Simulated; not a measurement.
## Relaxing Ge(100) slab, H on both faces (90 atoms)

Wanted: the relaxed structure of Ge(100) slab, H on both faces (90 atoms) and its electronic structure.

Main program and level: unnamed code; Kohn-Sham DFT, PBE, PAW (set soft_2), plane waves.

### Step 1. Set-up

The cell holds 90 atoms: 54 Ge and 36 H. Cell: a = 12.002 Å, b = 12.002 Å, c = 20.839 Å, α = 90.0°, β = 90.0°, γ = 90.0°. It derives from Ge (diamond-structure). Diamond-structure Ge (a = 5.658 Å), (100) slab of 6 atomic planes, 3 x 3 surface cells, H on the broken bonds of both faces, 12 Å of vacuum; displaced by a Gaussian of 0.02 Å. Regions: slab, 54 atoms (54 Ge); hydrogen, 36 atoms (36 H). Vacuum lies along c.

Before any run, some limits are plain. Only the Γ point is sampled, in a cell whose shortest periodic width is 12 Å.

### Step 2. Single point at the start

The forces at the start show how far the geometry lies from a minimum of this functional.

input.yaml

```yaml
crystal:
  lattice:
    - [12.00243, 0.0, 0.0]
    - [0.0, 12.00243, 0.0]
    - [0.0, 0.0, 20.83919]
  atoms:
    - { symbol: Ge, position: [0.16692, 0.16853, 0.32897] }
    - { symbol: Ge, position: [0.0018, 0.16986, 0.39782] }
    - { symbol: Ge, position: [0.00106, 0.33303, 0.46526] }
    - { symbol: Ge, position: [0.17074, 0.0, 0.53378] }
    - { symbol: Ge, position: [0.16501, 0.16653, 0.60166] }
    - { symbol: Ge, position: [0.00286, 0.16898, 0.67085] }
    - { symbol: Ge, position: [0.1714, 0.4996, 0.33075] }
    - { symbol: Ge, position: [0.99919, 0.49816, 0.39819] }
    - { symbol: Ge, position: [0.00132, 0.66469, 0.46559] }
    - { symbol: Ge, position: [0.16664, 0.33474, 0.53477] }
    - { symbol: Ge, position: [0.16759, 0.5008, 0.60167] }
    - { symbol: Ge, position: [0.00386, 0.50194, 0.66917] }
    - { symbol: Ge, position: [0.16852, 0.83264, 0.3295] }
    - { symbol: Ge, position: [0.00479, 0.83451, 0.39939] }
    - { symbol: Ge, position: [0.00215, 0.99991, 0.46578] }
    - { symbol: Ge, position: [0.16708, 0.66778, 0.53249] }
    - { symbol: Ge, position: [0.16954, 0.83328, 0.60114] }
    - { symbol: Ge, position: [0.00158, 0.83577, 0.67169] }
    - { symbol: Ge, position: [0.50154, 0.16848, 0.32892] }
    - { symbol: Ge, position: [0.33272, 0.16608, 0.39879] }
    - { symbol: Ge, position: [0.33418, 0.33399, 0.46601] }
    - { symbol: Ge, position: [0.50042, 0.00218, 0.53423] }
    - { symbol: Ge, position: [0.50066, 0.16642, 0.60117] }
    - { symbol: Ge, position: [0.33619, 0.16472, 0.66992] }
    - { symbol: Ge, position: [0.50133, 0.50261, 0.33127] }
    - { symbol: Ge, position: [0.33643, 0.49944, 0.3983] }
    - { symbol: Ge, position: [0.33681, 0.66895, 0.4651] }
    - { symbol: Ge, position: [0.49835, 0.33304, 0.53438] }
    - { symbol: Ge, position: [0.50392, 0.49799, 0.60094] }
    - { symbol: Ge, position: [0.33417, 0.49706, 0.66988] }
    - { symbol: Ge, position: [0.50115, 0.83368, 0.32988] }
    - { symbol: Ge, position: [0.33543, 0.83274, 0.39784] }
    - { symbol: Ge, position: [0.33452, 0.00015, 0.46703] }
    - { symbol: Ge, position: [0.50287, 0.66621, 0.53361] }
    - { symbol: Ge, position: [0.50274, 0.83183, 0.60135] }
    - { symbol: Ge, position: [0.33506, 0.83592, 0.67002] }
    - { symbol: Ge, position: [0.83336, 0.165, 0.33105] }
    - { symbol: Ge, position: [0.6698, 0.16708, 0.39894] }
    - { symbol: Ge, position: [0.66671, 0.33311, 0.46766] }
    - { symbol: Ge, position: [0.83464, 0.99903, 0.53403] }
    - { symbol: Ge, position: [0.83857, 0.16787, 0.60092] }
    - { symbol: Ge, position: [0.66713, 0.16593, 0.66937] }
    - { symbol: Ge, position: [0.83601, 0.49941, 0.329] }
    - { symbol: Ge, position: [0.66583, 0.50366, 0.398] }
    - { symbol: Ge, position: [0.6687, 0.66638, 0.46669] }
    - { symbol: Ge, position: [0.83643, 0.3327, 0.53486] }
    - { symbol: Ge, position: [0.83481, 0.49785, 0.60437] }
    - { symbol: Ge, position: [0.66984, 0.49737, 0.6689] }
    - { symbol: Ge, position: [0.83799, 0.83114, 0.33018] }
    - { symbol: Ge, position: [0.66962, 0.83129, 0.39701] }
    - { symbol: Ge, position: [0.67036, 0.00058, 0.4666] }
    - { symbol: Ge, position: [0.83486, 0.66971, 0.53443] }
    - { symbol: Ge, position: [0.83414, 0.83365, 0.60254] }
    - { symbol: Ge, position: [0.67105, 0.83095, 0.67039] }
    - { symbol: H, position: [0.16582, 0.06375, 0.28957] }
    - { symbol: H, position: [0.16773, 0.27105, 0.28963] }
    - { symbol: H, position: [0.00036, 0.06065, 0.71288] }
    - { symbol: H, position: [0.99972, 0.27346, 0.71175] }
    - { symbol: H, position: [0.17066, 0.60436, 0.29009] }
    - { symbol: H, position: [0.16881, 0.39541, 0.29062] }
    - { symbol: H, position: [0.00352, 0.39742, 0.71105] }
    - { symbol: H, position: [0.00049, 0.60197, 0.71243] }
    - { symbol: H, position: [0.16711, 0.93632, 0.28774] }
    - { symbol: H, position: [0.16828, 0.72671, 0.2876] }
    - { symbol: H, position: [0.00501, 0.72935, 0.71157] }
    - { symbol: H, position: [0.00038, 0.93513, 0.71125] }
    - { symbol: H, position: [0.50207, 0.06497, 0.28916] }
    - { symbol: H, position: [0.50395, 0.26788, 0.28993] }
    - { symbol: H, position: [0.33645, 0.06157, 0.71554] }
    - { symbol: H, position: [0.33402, 0.26877, 0.71096] }
    - { symbol: H, position: [0.50036, 0.39621, 0.29014] }
    - { symbol: H, position: [0.50131, 0.60386, 0.28792] }
    - { symbol: H, position: [0.33579, 0.39637, 0.71261] }
    - { symbol: H, position: [0.33937, 0.60307, 0.71163] }
    - { symbol: H, position: [0.50316, 0.72861, 0.28918] }
    - { symbol: H, position: [0.50252, 0.93622, 0.28893] }
    - { symbol: H, position: [0.33699, 0.73282, 0.71146] }
    - { symbol: H, position: [0.33516, 0.93791, 0.71362] }
    - { symbol: H, position: [0.83423, 0.06163, 0.28798] }
    - { symbol: H, position: [0.83522, 0.27177, 0.2874] }
    - { symbol: H, position: [0.67152, 0.06107, 0.71503] }
    - { symbol: H, position: [0.67183, 0.27092, 0.71307] }
    - { symbol: H, position: [0.83626, 0.60365, 0.28763] }
    - { symbol: H, position: [0.83413, 0.39785, 0.28624] }
    - { symbol: H, position: [0.67179, 0.39813, 0.71314] }
    - { symbol: H, position: [0.6681, 0.60498, 0.71162] }
    - { symbol: H, position: [0.836, 0.9414, 0.28698] }
    - { symbol: H, position: [0.83549, 0.73057, 0.28813] }
    - { symbol: H, position: [0.66789, 0.93782, 0.71163] }
    - { symbol: H, position: [0.66852, 0.7301, 0.71235] }
kpoints:
  mp_grid: { grid: [1, 1, 1] }
hamiltonian:
  xc: pbe
scf:
  occupations: { method: fixed }
output:
  forces: true
  populations: intrinsic
  dos:
    method: { smearing: { sigma: 0.15 } }
    de: 0.1
    projected:
      site_lists:
        Ge: [Ge]
        H: [H]
        slab: [0, 1, 2, 3, 4, 5, 6, 7, 8, 9, 10, 11, 12, 13, 14, 15, 16, 17, 18, 19, 20, 21, 22, 23, 24, 25, 26, 27, 28, 29, 30, 31, 32, 33, 34, 35, 36, 37, 38, 39, 40, 41, 42, 43, 44, 45, 46, 47, 48, 49, 50, 51, 52, 53]
        hydrogen: [54, 55, 56, 57, 58, 59, 60, 61, 62, 63, 64, 65, 66, 67, 68, 69, 70, 71, 72, 73, 74, 75, 76, 77, 78, 79, 80, 81, 82, 83, 84, 85, 86, 87, 88, 89]
  eigenvalues: true
```

The run is started by

```sh
$ dft run input.yaml --threads 4 --pin off --max-ram 8192MiB --backend cpu --events-out ev --progress --plain --runs-dir out
```

Numbers of over 12 decimals in the logs are rounded to 6 here.

Output:

```text
Engine: dft, aarch64-unknown-linux-gnu
Pseudopotentials: kind: paw
Pseudopotential: Ge, paw, valence charge 14, recommended cutoff 420 eV (normal), Ge.paw
Pseudopotential: H, paw, valence charge 1, recommended cutoff 420 eV (normal), H.paw
[... 5 lines on functional and potentials left out ...]
Crystal: 90 atoms, lattice volume = 3002.059 Å³
Basis set: ecut = 420 eV, 58645 PW (Γ), exchange–correlation on 162×162×288 points (8 copies of the dense FFT grid, shifted against one another)
Bands: 486, of which v1, the nominal top of the filled ones, is band 396 counted from 1 (395 counted from 0)
Symmetry: 1 space group operations
Space group: P1 (ITA 1), of the structure as read, at distance tolerance 1.4e-4 Å
k-points: 1
[... 5 lines on functional and potentials left out ...]
Initial density: superposition of atomic densities (neutral atoms: chi_scale 0, normalization atom), corrected by the library's trained network
Initial wavefunctions: pseudopotential atomic-orbital guess
Functional: x = pbe(κ = 0.804, μ = 0.219515), c = pbe(β = 0.066725)
SCF iter   1: F=—  HF=-232481.318689 eV  |F-HF|=—  |Δ(HF+E_count)|=         —  Δρ=2.26e-3  dr2=1.83e-1  ethr=1.77e-3  ⟨swp⟩=5.0  Hψ=1498  notcnv=0  defer=81
preconditioner: auto → Resta (q_TF=auto, 2.185 Å⁻¹)  ε∞=1.8  [insulator: Δε(μ)=1.243 eV  Ē_g=21.876 eV  n_scr=542 (ndim 8)  ℏωp=19.1 eV  f_vac=0.509  ε∞_Penn≈1.8  vacuum switching on, ρ_ref=3.5e-2 e/Å³]
SCF iter   2: F=—  HF=-232481.295571 eV  |F-HF|=—  |Δ(HF+E_count)|=   2.31e-2  Δρ=1.25e-3  dr2=5.01e-2  ethr=2.30e-5  ⟨swp⟩=3.0  Hψ=957  notcnv=0  defer=88
SCF iter   3: F=—  HF=-232481.303722 eV  |F-HF|=—  |Δ(HF+E_count)|=   8.15e-3  Δρ=5.32e-4  dr2=4.09e-2  ethr=6.33e-6  ⟨swp⟩=4.0  Hψ=806  notcnv=0  defer=88
SCF iter   4: F=—  HF=-232481.300765 eV  |F-HF|=—  |Δ(HF+E_count)|=   2.96e-3  Δρ=2.14e-4  dr2=1.07e-2  ethr=5.16e-6  ⟨swp⟩=3.0  Hψ=489  notcnv=0  defer=88
SCF iter   5: F=—  HF=-232481.299271 eV  |F-HF|=—  |Δ(HF+E_count)|=   1.49e-3  Δρ=9.17e-5  dr2=9.82e-4  ethr=1.35e-6  ⟨swp⟩=2.0  Hψ=489  notcnv=0  defer=88
SCF iter   6: F=—  HF=-232481.299177 eV  |F-HF|=—  |Δ(HF+E_count)|=   9.31e-5  Δρ=4.44e-5  dr2=7.02e-5  ethr=1.24e-7  ⟨swp⟩=2.0  Hψ=566  notcnv=0  defer=81
SCF iter   7: F=—  HF=-232481.300322 eV  |F-HF|=—  |Δ(HF+E_count)|=   1.14e-3  Δρ=1.89e-5  dr2=1.16e-5  ethr=8.87e-9  ⟨swp⟩=2.0  Hψ=517  notcnv=0  defer=81
SCF iter   8: F=—  HF=-232481.300330 eV  |F-HF|=—  |Δ(HF+E_count)|=   8.17e-6  Δρ=7.47e-6  dr2=5.52e-6  ethr=1.46e-9  ⟨swp⟩=2.0  Hψ=531  notcnv=0  defer=81
SCF iter   9: F=—  HF=-232481.300331 eV  |F-HF|=—  |Δ(HF+E_count)|=   6.80e-7  Δρ=2.19e-6  dr2=1.68e-7  ethr=6.97e-10  ⟨swp⟩=2.0  Hψ=499  notcnv=0  defer=81
SCF iter  10: F=-232481.300331 eV  HF=-232481.300331 eV  |F-HF|=1.38e-8  |Δ(HF+E_count)|=   1.33e-7  Δρ=1.01e-6  dr2=3.82e-8  ethr=1.26e-11  ⟨swp⟩=14.0  Hψ=2406  notcnv=0
SCF 1 converged in 10 iterations: F = -232481.300331 eV  dr2 = 3.82e-8
  greatest PAW one-centre occupation: 0.998 electrons in one spin orbital (limit 2), on the Ge atom at site 18 (counted from 0), in its partial waves of l = 2
SCF converged after 10 iterations
Free energy (F): -232481.300331 eV
Harris-Foulkes:  -232481.300331 eV  (|F-HF|=1.38e-8)
Internal energy: -232481.300331 eV  (E = F + TS)
E sigma→0 (E₀):  -232481.300331 eV
Fermi energy:    0.845925 eV
--- Per-component energies (eV) ---
  E_band       = -13583.842617
  E_kinetic    = 6530.213965
  E_local      = -586929.793879  (includes V_loc(G=0)·N_el)
  E_nonlocal   = 22705.955951
  E_hartree    = 282511.384957
  E_xc         = -4400.887945
  E_vxc        = -3902.665615  (∫ρ·V_xc dr)
  E_paw        = -109140.118636  (= ΣΔE_a)
  E_vpaw       = -17010.293206  (= ΣTr[D̂ρ^β])
  E_aug_tail   = -0.027669  (compensation charges beyond the density's cutoff)
  E_ewald      = 156241.972924
  E_smearing   = -0.000000  (= −TS)
  E_closure    = 0.000000  (closes the sum)
  Σ components = -232481.300331   (vs F -232481.300331, Δ=0.00e0)
--- Forces (eV/Å), atoms counted from 1 ---
  atom   1  Ge     0.06087629    -0.43945035     1.31491459
  atom   2  Ge    -0.09914520    -0.53792068    -0.19718304
  atom   3  Ge    -0.00308530     0.14345679     0.32959993
  atom   4  Ge    -0.51785535     0.00452616     0.08780522
  atom   5  Ge     0.61691423    -0.00317951     0.24754034
  atom   6  Ge    -0.26696900    -0.75763987    -0.19394589
  atom   7  Ge    -0.41566635     0.12241031     0.88178572
  atom   8  Ge     0.48547622     0.13226664    -0.34277516
  atom   9  Ge    -0.19166714     0.21127169    -0.00005601
  atom  10  Ge     0.06979669    -0.13005209    -0.21399128
  atom  11  Ge     0.23899001     0.20867850     0.01565828
  atom  12  Ge    -0.25069524    -0.39534080    -0.38908319
  atom  13  Ge     0.07035765    -0.23739481     0.47203694
  atom  14  Ge    -0.20750336    -0.32124407    -0.37569629
[...]
atom  89  H      0.02570441    -0.34798664     0.02916761
  atom  90  H      0.02181039    -0.34303427     0.48409366
  max |Σ_I F_I| component: 2.92e-6 eV/Å
--- Band table (eV) ---
  k-point 0: bands = ["-23.4184", "-23.4135", "-23.4111", "-23.4088", [... 470 levels ...], "6.2472", "6.2685", "6.2891", "6.3093", "6.3177", "6.3230", "6.3495", "6.3570", "6.5535", "6.6657", "6.6849", "6.7913"]
--- intrinsic populations: 90 sites ---
  site symbol       q [e]
     0     Ge     13.8534
     1     Ge     14.0286
     2     Ge     13.9970
[...]
89      H      1.0527
  spilling = 0.000000 (of n_electrons = 792.000000)
```

Run time: 52 s. Hardware: 4 threads of Arm Neoverse V2, shared host; peak memory 3.8 GiB; 3.4 min of CPU time.

The column dr2 measures how far the density is from self-consistency, as an energy; F and HF (Harris–Foulkes) agree once it is small.

The run gave:

```yaml
free_energy: -232481.3003 eV
free_energy_per_atom: -2583.1256 eV/atom
scf_cycles: 10
r_m_s_force_component: 0.4008 eV/Å
longest_force: 2.261 eV/Å
fermi_energy: 0.8459 eV
spacing_of_highest_filled_and_lowest_empty_level: 1.222 eV
```

The r.m.s. force component of 0.40 eV/Å sets the starting point.

Length of the force by element:

```csv
element,coordination,atoms,mean length of the force (eV/Å),spread,least,most
Ge,all,54,0.635,0.400,0.170,2.26
H,all,36,0.507,0.318,0.153,1.60
```

### Step 3. Relaxation

The atoms are relaxed in the fixed cell, aiming at the force tolerance of the input.

input.yaml, the sections that differ from step 2:

```yaml
output:
  forces: true
relax:
  f_tol: 0.03
  max_steps: 87
# crystal, kpoints, hamiltonian, scf: as in step 2
```

Output:

```text
[...]
Crystal: 90 atoms, lattice volume = 3002.059 Å³
Basis set: ecut = 420 eV, 58645 PW (Γ), exchange–correlation on 162×162×288 points (8 copies of the dense FFT grid, shifted against one another)
Bands: 486, of which v1, the nominal top of the filled ones, is band 396 counted from 1 (395 counted from 0)
Symmetry: 1 space group operations
[...]
k-points: 1
[...]
SCF iter   1: F=—  HF=-232481.320264 eV  |F-HF|=—  |Δ(HF+E_count)|=         —  Δρ=2.26e-3  dr2=1.81e-1  ethr=1.77e-3  ⟨swp⟩=5.0  Hψ=1403  notcnv=0  defer=81
[...]
SCF iter   7: F=-232481.300326 eV  HF=-232481.300322 eV  |F-HF|=4.27e-6  |Δ(HF+E_count)|=   2.09e-5  Δρ=1.93e-5  dr2=1.23e-5  ethr=2.84e-9  ⟨swp⟩=4.0  Hψ=1395  notcnv=0
SCF 1 converged in 7 iterations: F = -232481.300326 eV  dr2 = 1.23e-5
[...]
relax step   1: F+E_penalty+E_count = -232481.30032637 eV  Δ(F+E_penalty+E_count) = +0.000e0 eV  max|allowed force component| = 2.050e0 eV/Å  Δτ_max = 0.0000 Å  (7 SCF iters, dr2 threshold 2.25e-5 eV, accepted)
[...]
relax step   2: F+E_penalty+E_count = -232482.07992293 eV  Δ(F+E_penalty+E_count) = -7.796e-1 eV  max|allowed force component| = 6.987e-1 eV/Å  Δτ_max = 0.1936 Å  (8 SCF iters, dr2 threshold 1.00e-4 eV, accepted)
[...]
relax step   3: F+E_penalty+E_count = -232482.34271835 eV  Δ(F+E_penalty+E_count) = -2.628e-1 eV  max|allowed force component| = 2.085e-2 eV/Å  Δτ_max = 0.1597 Å  (7 SCF iters, dr2 threshold 3.05e-5 eV, accepted)
relax step   4: F+E_penalty+E_count = -232482.34272320 eV  Δ(F+E_penalty+E_count) = -4.848e-6 eV  max|allowed force component| = 2.084e-2 eV/Å  Δτ_max = 0.0000 Å  (5 SCF iters, accepted)
relax step   5: F+E_penalty+E_count = -232482.34447492 eV  Δ(F+E_penalty+E_count) = -1.752e-3 eV  max|allowed force component| = 1.795e-2 eV/Å  Δτ_max = 0.0138 Å  (7 SCF iters, accepted)
relax step   6: F+E_penalty+E_count = -232482.34885285 eV  Δ(F+E_penalty+E_count) = -4.378e-3 eV  max|allowed force component| = 3.932e-2 eV/Å  Δτ_max = 0.0378 Å  (8 SCF iters, accepted)
relax step   7: F+E_penalty+E_count = -232482.36771985 eV  Δ(F+E_penalty+E_count) = -1.887e-2 eV  max|allowed force component| = 2.481e-1 eV/Å  Δτ_max = 0.1952 Å  (9 SCF iters, dr2 threshold 1.15e-6 eV, accepted)
relax step   8: F+E_penalty+E_count = -232482.39213000 eV  Δ(F+E_penalty+E_count) = -2.441e-2 eV  max|allowed force component| = 4.581e-1 eV/Å  Δτ_max = 0.1743 Å  (6 SCF iters, dr2 threshold 6.15e-5 eV, accepted)
relax step   9: F+E_penalty+E_count = -232482.46860871 eV  Δ(F+E_penalty+E_count) = -7.648e-2 eV  max|allowed force component| = 5.289e-1 eV/Å  Δτ_max = 0.1244 Å  (6 SCF iters, dr2 threshold 1.00e-4 eV, accepted)
relax step  10: F+E_penalty+E_count = -232482.72983339 eV  Δ(F+E_penalty+E_count) = -2.612e-1 eV  max|allowed force component| = 4.958e-1 eV/Å  Δτ_max = 0.1966 Å  (6 SCF iters, dr2 threshold 1.00e-4 eV, accepted)
relax step  11: F+E_penalty+E_count = -232483.00738941 eV  Δ(F+E_penalty+E_count) = -2.776e-1 eV  max|allowed force component| = 3.238e-1 eV/Å  Δτ_max = 0.1952 Å  (7 SCF iters, dr2 threshold 1.00e-4 eV, accepted)
relax step  12: F+E_penalty+E_count = -232483.18730590 eV  Δ(F+E_penalty+E_count) = -1.799e-1 eV  max|allowed force component| = 3.132e-1 eV/Å  Δτ_max = 0.1957 Å  (7 SCF iters, dr2 threshold 4.47e-5 eV, accepted)
relax step  13: F+E_penalty+E_count = -232483.51863256 eV  Δ(F+E_penalty+E_count) = -3.313e-1 eV  max|allowed force component| = 2.604e-1 eV/Å  Δτ_max = 0.2000 Å  (7 SCF iters, dr2 threshold 4.18e-5 eV, accepted)
relax step  14: F+E_penalty+E_count = -232483.78201946 eV  Δ(F+E_penalty+E_count) = -2.634e-1 eV  max|allowed force component| = 1.731e-1 eV/Å  Δτ_max = 0.1946 Å  (7 SCF iters, dr2 threshold 4.69e-5 eV, accepted)
relax step  15: F+E_penalty+E_count = -232484.02209871 eV  Δ(F+E_penalty+E_count) = -2.401e-1 eV  max|allowed force component| = 1.786e-1 eV/Å  Δτ_max = 0.1969 Å  (8 SCF iters, dr2 threshold 1.33e-5 eV, accepted)
relax step  16: F+E_penalty+E_count = -232484.20632125 eV  Δ(F+E_penalty+E_count) = -1.842e-1 eV  max|allowed force component| = 1.950e-1 eV/Å  Δτ_max = 0.1963 Å  (8 SCF iters, dr2 threshold 1.41e-5 eV, accepted)
relax step  17: F+E_penalty+E_count = -232484.32686341 eV  Δ(F+E_penalty+E_count) = -1.205e-1 eV  max|allowed force component| = 3.699e-2 eV/Å  Δτ_max = 0.2000 Å  (7 SCF iters, dr2 threshold 3.80e-5 eV, accepted)
relax step  18: F+E_penalty+E_count = -232484.32687307 eV  Δ(F+E_penalty+E_count) = -9.656e-6 eV  max|allowed force component| = 3.722e-2 eV/Å  Δτ_max = 0.0000 Å  (5 SCF iters, accepted)
relax step  19: F+E_penalty+E_count = -232484.33373653 eV  Δ(F+E_penalty+E_count) = -6.863e-3 eV  max|allowed force component| = 7.339e-2 eV/Å  Δτ_max = 0.1065 Å  (9 SCF iters, accepted)
relax step  20: F+E_penalty+E_count = -232484.34422076 eV  Δ(F+E_penalty+E_count) = -1.048e-2 eV  max|allowed force component| = 1.832e-2 eV/Å  Δτ_max = 0.0394 Å  (7 SCF iters, dr2 threshold 5.39e-6 eV, accepted)
[...]
relax step  21: F+E_penalty+E_count = -232484.34422195 eV  Δ(F+E_penalty+E_count) = -1.187e-6 eV  max|allowed force component| = 1.825e-2 eV/Å  Δτ_max = 0.0000 Å  (4 SCF iters, accepted)
SCF converged after 4 iterations
Free energy (F): -232484.344222 eV
[...]
Internal energy: -232484.344222 eV  (E = F + TS)
E sigma→0 (E₀):  -232484.344222 eV
Fermi energy:    0.730735 eV
[...]
--- Forces (eV/Å), atoms counted from 1 ---
  atom   1  Ge    -0.00719365     0.01087499    -0.00007357
  atom   2  Ge     0.00011005    -0.00207497    -0.00149596
  atom   3  Ge    -0.00524809     0.00431826     0.00191700
  atom   4  Ge    -0.00710141    -0.00060032    -0.00854912
  atom   5  Ge     0.00610130    -0.00973711     0.00787257
  atom   6  Ge    -0.01002680     0.01528259    -0.00272852
  atom   7  Ge    -0.00797660     0.01199932    -0.00213727
  atom   8  Ge     0.01193600    -0.00202632    -0.00100537
  atom   9  Ge    -0.00946808     0.01328264    -0.00376137
  atom  10  Ge    -0.00273792     0.01385583    -0.00406401
  atom  11  Ge    -0.00007101    -0.00663806     0.00645584
  atom  12  Ge    -0.00820320     0.01603785    -0.00262940
  atom  13  Ge    -0.01007113     0.00407675     0.00032682
  atom  14  Ge     0.00579648     0.00115020    -0.00065890
[...]
atom  89  H     -0.00602565    -0.00004094    -0.00193681
  atom  90  H     -0.00286115    -0.00175833     0.00144896
  max |Σ_I F_I| component: 7.21e-5 eV/Å
--- Relaxed structure (21 steps of the walk, 21 accepted, 0 SCFs on fresh bases) ---
  F+E_penalty+E_count = -232484.34422195 eV   max|allowed force component| = 1.825e-2 eV/Å
  atoms:
    - { symbol: Ge, position: [0.168114, 0.135706, 0.333639] }
    - { symbol: Ge, position: [0.00202377, 0.172517, 0.397207] }
    - { symbol: Ge, position: [0.00185629, 0.339006, 0.465923] }
    - { symbol: Ge, position: [0.168772, 0.00284889, 0.534421] }
[...]
- { symbol: H, position: [0.668943, 0.818856, 0.736120] }
```

Run time: 8.2 min. Hardware: 4 threads; peak memory 3.6 GiB.

Relaxation path:

```csv
step,energy less that of the first step (eV),largest force component (eV/Å)
1,0.0000,2.0496
2,-0.7796,0.6987
3,-1.0424,0.0208
4,-1.0424,0.0208
5,-1.0441,0.0180
6,-1.0485,0.0393
7,-1.0674,0.2481
8,-1.0918,0.4581
9,-1.1683,0.5289
10,-1.4295,0.4958
11,-1.7071,0.3238
12,-1.8870,0.3132
13,-2.2183,0.2604
14,-2.4817,0.1731
15,-2.7218,0.1786
16,-2.9060,0.1950
17,-3.0265,0.0370
18,-3.0265,0.0372
19,-3.0334,0.0734
20,-3.0439,0.0183
21,-3.0439,0.0182
```

The atoms that moved most (Å):

```csv
atom,dx,dy,dz,length
H58,0.012,-1.156,0.512,1.264
H79,0.028,1.138,-0.497,1.242
H88,0.013,1.114,-0.499,1.221
H66,0.004,-1.104,0.520,1.220
H72,0.029,-1.107,-0.495,1.213
H73,-0.027,1.101,0.491,1.206
H62,0.006,-1.099,0.495,1.205
H69,-0.031,1.124,0.431,1.204
```

The relaxation changed the energy by -33.8 meV/atom, and atoms moved by 0.75 Å r.m.s., 1.3 Å at most.

(Part 1 of 2 ends here.)

[Logs are printed without paths, hosts, clocks, repeated set-up lines and the standing remarks that a program may print on its own settings, such as how far it seeks lower states.]

[Hosts, paths, dates, database ids (printed as entryN), source tags and the programs' standing remarks are cut or masked in the printed files.]
